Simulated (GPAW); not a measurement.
# Rh chain with one B atom in line: current against bias, fitted and tested on a withheld row

System: Rh chain with one B atom in line, 14 Rh and 1 B in the cell. Cell as run: a = 9.000, b = 9.000, c = 33.707 Å, angles 90.0, 90.0, 90.0°, 15 atoms. From the study “The basis that the transmission of a Rh chain with one B atom in line needs”.

Method: GPAW LCAO, PAW setups; Landauer transmission from Green's functions with principal layers (ASE), zero bias; GPAW LCAO, PAW setups; Landauer transmission from Green's functions with principal layers (ASE), zero bias (GPAW 26.7.0). Settings shared by all rows: DZP basis, PBE, grid spacing 0.2 Å, smearing width 0.1 eV, energies (-3, 3, 0.075) eV, broadening 0.0001 eV, 1×1×3 SCF mesh, 10 k-points along the leads, period 11.5 Å, temperature 200 K. The geometry was built from estimated bond lengths and not relaxed, so the numbers describe this model structure. The run had no spin polarisation, so a magnetic state, which chains and small molecules with open shells often have, wasn't tested. The currents use the zero-bias T(E) throughout, which holds only while the bias is small against the distance to the nearest feature.

Current through one cell, from the zero-bias transmission. not self-consistent under bias; the bias window is split evenly.

Results; the value marked ? is withheld:

```
bias (V)  current (μA)
     0.1          18.8
     0.2          37.5
     0.5          93.0
       1         179.4
     1.5             ?
       2         322.7
```

Choose a law, fit it, and give the withheld current (bias = 1.5 V).

**Law.** With a transmission fixed at zero bias and a window split evenly, the current is odd in the bias: the first term is the conductance and the next ones follow the change of the transmission across the window. In symbols, I = c1 V + c3 V³ + c5 V⁵, with current in μA.

**Fit.** Least squares on 5 rows gives c1 = 188.255, c3 = -9.5563 and c5 = 0.70752.

```csv
bias (V),computed,fit,computed − fit
0.1,18.8,18.82,-0.02
0.2,37.5,37.57,-0.07
0.5,93.0,92.96,0.04
1,179.4,179.41,-0.01
2,322.7,322.70,0.00
```

In this fit the linear term is a conductance of 2.43 G₀ (G₀ = 77.48 μS).

**Prediction.** At bias = 1.5 V the law predicts 255.50 μA. The computed value is 256.8 μA, 1.30 above the prediction (0.5 % of it). The row lies between fitted rows, so this is an interpolation. The miss is 33 times the rms residual of the fit, 0.04.

Measured cost: 1.9 min on 1 thread of AMD EPYC 9R45 (Zen 5), shared host (GPAW, transmission, PBE, LCAO, BRh14, 15 atoms, k-mesh 1×1×3, basis dzp, transverse mesh 1×1).

[Logs are printed without paths, hosts, clocks, repeated set-up lines and the standing remarks that a program may print on its own settings, such as how far it seeks lower states.]

[Hosts, paths, dates, database ids (printed as entryN), source tags and the programs' standing remarks are cut or masked in the printed files.]
